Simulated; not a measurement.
## Vibrations at H_Cl in NaCl (Fm-3m)

Aim: the vibrational modes that H_Cl brings to NaCl (Fm-3m) at charge 0. Model: a cell of 216 host atoms with 1 Cl taken out and 1 H put in, relaxed beforehand.

Program: an electronic-structure code. Level of theory: plane-wave PAW DFT, PBEsol; finite-displacement force constants among the atoms nearest to a defect, the others at rest. Results are calculated unless marked as measured.

## (1) The starting structure

The cell holds 216 atoms: 108 Na, 107 Cl and 1 H. Its edges and angles: a = 16.800 Å, b = 16.800 Å, c = 16.800 Å, α = 90.0°, β = 90.0°, γ = 90.0°. It derives from NaCl (space group Fm-3m). Nearest the centre at fractional (0.500, 0.500, 0.500): H112 at 0.01 Å, Na116 at 2.67 Å, Na108 at 2.67 Å, Na106 at 2.67 Å, Na178 at 2.67 Å, Na107 at 2.67 Å, Na131 at 2.67 Å, Cl109 at 3.93 Å.

The cell's shortest repeat is 16.8 Å.

## (2) Vibrational modes, charge 0

Forces under small displacements give the force constants. A mode that lives on the defect needs only the atoms around it, at up to six displacements each.

The 7 atoms nearest to the defect's light atom are displaced in turn, the others stay at rest.

The input, phon.q0/input.yaml:

```yaml
crystal:
  lattice:
    - [16.8, 0.0, 0.0]
    - [0.0, 16.8, 0.0]
    - [0.0, 0.0, 16.8]
  atoms:
    - { symbol: Na, position: [0.00012167723, 0.00011433099, 4.822106e-05] }
    - { symbol: Na, position: [0.00011729965, 0.16682416881, 0.16672473959] }
[... 32 atom lines left out ...]
    - { symbol: Na, position: [0.16723103276, 0.33410418374, 0.50005050848] }
    - { symbol: Na, position: [0.16724123575, 0.50009552256, 0.33410845435] }
[... 3 atom lines left out ...]
    - { symbol: Cl, position: [0.16835474726, 0.50008465919, 0.50004094596] }
[... 47 atom lines left out ...]
    - { symbol: Cl, position: [0.50011947567, 0.1683455896, 0.50006074695] }
[... 15 atom lines left out ...]
    - { symbol: Cl, position: [0.50011108081, 0.50012367653, 0.16827688266] }
    - { symbol: Na, position: [0.33335531841, 0.33336550167, 0.33331356114] }
    - { symbol: Na, position: [0.34119153756, 0.50007822617, 0.50006156534] }
    - { symbol: Na, position: [0.50008017406, 0.34113516078, 0.50003419578] }
    - { symbol: Na, position: [0.50007447522, 0.50011564039, 0.3412001405] }
    - { symbol: Cl, position: [0.33459845049, 0.33457540047, 0.50004164418] }
    - { symbol: Cl, position: [0.33460516676, 0.50010367831, 0.33451832301] }
    - { symbol: Cl, position: [0.50011390788, 0.33459770662, 0.33452855916] }
    - { symbol: H, position: [0.50021450905, 0.50017454475, 0.50022270905] }
    - { symbol: Na, position: [0.33337725186, 0.33339807521, 0.6668086363] }
[... 2 atom lines left out ...]
    - { symbol: Na, position: [0.50009726852, 0.50011021752, 0.65868086874] }
[... 1 atom line left out ...]
    - { symbol: Cl, position: [0.33460490254, 0.50009115394, 0.66554423747] }
    - { symbol: Cl, position: [0.50011106128, 0.33458566001, 0.6655666548] }
    - { symbol: Cl, position: [0.50009916987, 0.50011425166, 0.83174604549] }
[... 8 atom lines left out ...]
    - { symbol: Na, position: [0.3333919481, 0.66685421815, 0.33336902102] }
[... 1 atom line left out ...]
    - { symbol: Na, position: [0.50013322781, 0.65888764149, 0.50007912395] }
[... 1 atom line left out ...]
    - { symbol: Cl, position: [0.33460539304, 0.6655782828, 0.5000653772] }
[... 1 atom line left out ...]
    - { symbol: Cl, position: [0.5001176223, 0.6656207011, 0.33452402436] }
    - { symbol: Cl, position: [0.50012351155, 0.83179785275, 0.50006974605] }
    - { symbol: Na, position: [0.33340535581, 0.66680505917, 0.66681718286] }
[... 5 atom lines left out ...]
    - { symbol: Cl, position: [0.50012024881, 0.6656403846, 0.66561325529] }
[... 33 atom lines left out ...]
    - { symbol: Na, position: [0.66685995108, 0.33339565945, 0.33333750124] }
    - { symbol: Na, position: [0.65884777273, 0.50008005205, 0.50004144477] }
[... 2 atom lines left out ...]
    - { symbol: Cl, position: [0.66561398904, 0.33457311899, 0.50006525672] }
    - { symbol: Cl, position: [0.66559560319, 0.50010234736, 0.33452593761] }
[... 1 atom line left out ...]
    - { symbol: Cl, position: [0.83180898742, 0.50009332422, 0.50004368271] }
    - { symbol: Na, position: [0.66683117381, 0.33340886206, 0.66679750144] }
[... 4 atom lines left out ...]
    - { symbol: Cl, position: [0.66563493278, 0.50009003196, 0.6655902298] }
[... 10 atom lines left out ...]
    - { symbol: Na, position: [0.6668710541, 0.66684213226, 0.33338631808] }
[... 3 atom lines left out ...]
    - { symbol: Cl, position: [0.6656489677, 0.66561353371, 0.50007811824] }
[... 3 atom lines left out ...]
    - { symbol: Na, position: [0.66682385619, 0.66681720574, 0.66681459033] }
[... 6 atom lines left out ...]
    - { symbol: Cl, position: [0.83341339636, 0.83343501722, 0.83340899515] }
  host:
    repeats: [3, 3, 3]
    atoms:
      - { symbol: Na, position: [0.0, 0.0, 0.0] }
      - { symbol: Na, position: [0.0, 0.5, 0.5] }
      # ... 6 more atoms of the perfect host
basis:
  ecutwfc: 420
  xc_grid: 2
hamiltonian:
  xc: pbesol
kpoints:
  mp_grid: { grid: [1, 1, 1] }
scf:
  occupations: { method: fermi_dirac, width: 0.01 }
  max_iter: 100
output: {}
checkpoint:
  read: "../q0.relax_smeared.run"
  write: "../phon.q0.run"
  compress: false
  write_wavefunctions: false
  write_every: 100000
phonons:
  supercell: [1, 1, 1]
  displaced_sites: [105, 106, 107, 111, 115, 130, 177]
```

Launch:

```bash
$ dft run input.yaml --threads 12 --pin off --max-ram 56524MiB --backend cuda --events-out ev --progress --plain --runs-dir out
```

The program printed:

```text
[... repeated set-up lines and file paths are left out, and long positions are rounded to six places ...]
Engine: dft, aarch64-unknown-linux-gnu
[...]
Pseudopotential: Na, paw, valence charge 9, recommended cutoff 420 eV (normal), Na.paw
Pseudopotential: Cl, paw, valence charge 7, recommended cutoff 420 eV (normal), Cl.paw
Pseudopotential: H, paw, valence charge 1, recommended cutoff 420 eV (normal), H.paw
Functional definition: PBEsol
[...]
Crystal: 216 atoms, lattice volume = 4741.632 Å³
Basis set: ecut = 420 eV, 92589 PW (Γ), exchange–correlation on 240×240×240 points (8 copies of the dense FFT grid, shifted against one another)
Bands: 1077, of which v1, the nominal top of the filled ones, is band 861 counted from 1 (860 counted from 0)
[...]
k-points: 1
[...]
preconditioner: auto → Resta (q_TF=auto, 2.304 Å⁻¹)  ε∞=2.7  [insulator: Δε(μ)=3.814 eV  Ē_g=12.195 eV  σ=0.010 eV  W_gap=1.00  n_scr=948 (ndim 8)  ℏωp=15.8 eV  f_vac=0.017  D(μ)=0.00/eV (n_scr^D=0)   [...]
SCF iter   2: F=—  HF=-273302.304322 eV  |F-HF|=—  |Δ(HF+E_count)|=   4.48e-9  Δρ=4.23e-7  dr2=9.99e-9  ethr=2.45e-12  ⟨swp⟩=2.0  Hψ=1399  notcnv=0
[...]
SCF iter   4: F=-273302.304322 eV  HF=-273302.304322 eV  |F-HF|=1.16e-10  |Δ(HF+E_count)|=  8.15e-10  Δρ=2.36e-8  dr2=1.54e-11  ethr=1.00e-12  ⟨swp⟩=3.0  Hψ=3770  notcnv=0
SCF 1 converged in 4 iterations: F = -273302.304322 eV  dr2 = 1.54e-11
[...]
SCF 3 converged in 11 iterations: F = -273302.304322 eV  dr2 = 5.24e-13
[...]
SCF 8 converged in 9 iterations: F = -273302.304317 eV  dr2 = 7.25e-13
[...]
SCF 42 converged in 9 iterations: F = -273302.304316 eV  dr2 = 8.75e-13
[...]
SCF converged after 4 iterations
[...]
--- Phonons: 42 displaced members + reference (amplitude 0.0025 Å, Σ member SCF iterations 420) ---
  symmetry images taken by strict's conditions (phonons.symmetry_images: auto; settled by no image being taken that strict refuses)
  force constants formed among 7 of 216 sites (Na 105, Na 106, Na 107, H 111, Na 115, Na 130, Na 177); the other 209 at rest. The modes move the named sites alone.
  the frequencies, the zero-point energy and the sums are of the block with the acoustic sum rule laid on its rows. Row sums over every site: 1.2e-3 eV/Å² at the most
  transpose residual: 7.8e-6 eV/Å²
  largest component of a force at the reference: 3.8e-3 eV/Å on a named site, 4.0e-3 eV/Å on a site at rest
  frequencies among the named sites at Γ of the cell (cm⁻¹): 89.41 89.67 94.15 94.26 94.30 148.36 148.44 148.47 156.10 161.53 161.57 161.63 161.94 161.95 162.01 182.40 182.46 182.48 519.73 520.10 520.73
  unstable modes among the named sites: 0
  frequencies as built, with no sum rule (cm⁻¹): 89.42 89.67 94.16 94.26 94.30 148.32 148.40 148.42 156.10 161.49 161.53 161.58 161.90 161.90 161.96 182.36 182.42 182.44 519.67 520.05 520.70
  zero-point energy: 0.256753 eV/cell   skipped modes (ω ≤ 0): 0
  not written: the harmonic force-constant file, the file of eigenvectors (these modes' are written with the force constants), the density of states and the dispersion, which are of every site
[...]
```

Run time: 47 s. Hardware: 1 × NVIDIA GB200 with 12 threads of Arm Neoverse V2, shared host; peak memory 7 GiB; 3.5 min of CPU time.

Frequencies (cm⁻¹): 89, 90, 94, 94, 94, 148, 148, 148, 156, 162, 162, 162, 162, 162, 162, 182, 182, 182, 520, 520, 521.

The highest modes, neighbours within 0.3 cm⁻¹ together, with the atoms that hold the largest share of the mass-weighted motion:

| mode (cm⁻¹) | modes | mostly on | share |
| --- | --- | --- | --- |
| 521 | 1 | H112 | 0.98 |
| 520 | 1 | H112 | 0.98 |
| 520 | 1 | H112 | 0.98 |
| 182 | 3 | 6 Na atoms | 1.00 |
| 162 | 3 | 6 Na atoms | 0.99 |
| 162 | 3 | 6 Na atoms | 1.00 |

Displacements in the mode at 521 cm⁻¹, the longest set to 1:

| atom | x | y | z |
| --- | --- | --- | --- |
| H112 | 0.00 | 0.01 | -1.00 |

The same force constants with one atom's mass changed (harmonic; one of equivalent atoms and modes; a selection: the three modes with most weight on each atom were tried, and rows pass where the shift fits the atom's share). 0.113 u is the muon, whose zero-point motion makes the harmonic value poor.

| atom | mass (u) | new mass (u) | mode (cm⁻¹) | with the new mass (cm⁻¹) | old over new |
| --- | --- | --- | --- | --- | --- |
| H112 | 1.008 | 0.113 | 521 | 1540 | 0.338 |
| H112 | 1.008 | 0.113 | 520 | 1538 | 0.338 |
| H112 | 1.008 | 0.113 | 520 | 1537 | 0.338 |
| H112 | 1.008 | 2.014 | 521 | 372 | 1.399 |
| H112 | 1.008 | 2.014 | 520 | 372 | 1.399 |
| H112 | 1.008 | 3.016 | 521 | 308 | 1.692 |
| H112 | 1.008 | 3.016 | 520 | 308 | 1.691 |

## (3) Results

```yaml
atoms_displaced: 7
highest_modes: 521, 520, 520, 182 (3 modes) cm⁻¹
highest_mode_lies_on: H112, share 0.98
```

In words: The highest mode among the displaced atoms lies at 521 cm⁻¹, with a share of 0.98 on H112. More than 3 % above the host's highest zone-centre mode (255 cm⁻¹, from a linear-response run of the host's unit cell, which may be at another functional or a lower cutoff, so it is good to some per cent) lie 521 cm⁻¹ (H112), 520 cm⁻¹ (H112), 520 cm⁻¹ (H112). A mode above the host's spectrum can't spread into the crystal, and holding atoms can only lower the highest mode, so that one is local unless the host has higher modes off the zone centre. In the relaxed cell the nearest neighbours of H112 are Na116 at 2.66 Å, Na178 at 2.67 Å and Na131 at 2.67 Å. Whether the electrons beyond those of H⁺ bind to the hydrogen or fill the cell's lowest conduction state wasn't tested here; in the second case these are the modes of H⁺ beside free electrons. Deuterium moves the 521 cm⁻¹ mode to 372 cm⁻¹, a ratio of 1.399 against √2 = 1.414 for a hydrogen on a fixed wall. Limits: harmonic modes at zero temperature, the far atoms held, one cell of 216 atoms sampled at the zone centre, and PBEsol's own bond lengths, which move frequencies by a few per cent.

[Logs are printed without paths, hosts, clocks, repeated set-up lines and the standing remarks that a program may print on its own settings, such as how far it seeks lower states.]

[Hosts, paths, dates, database ids (printed as entryN), source tags and the programs' standing remarks are cut or masked in the printed files.]

[For some hosts the program warned that the k-mesh of the response run may be too coarse for force constants and the static dielectric constant; such warnings are not shown here.]
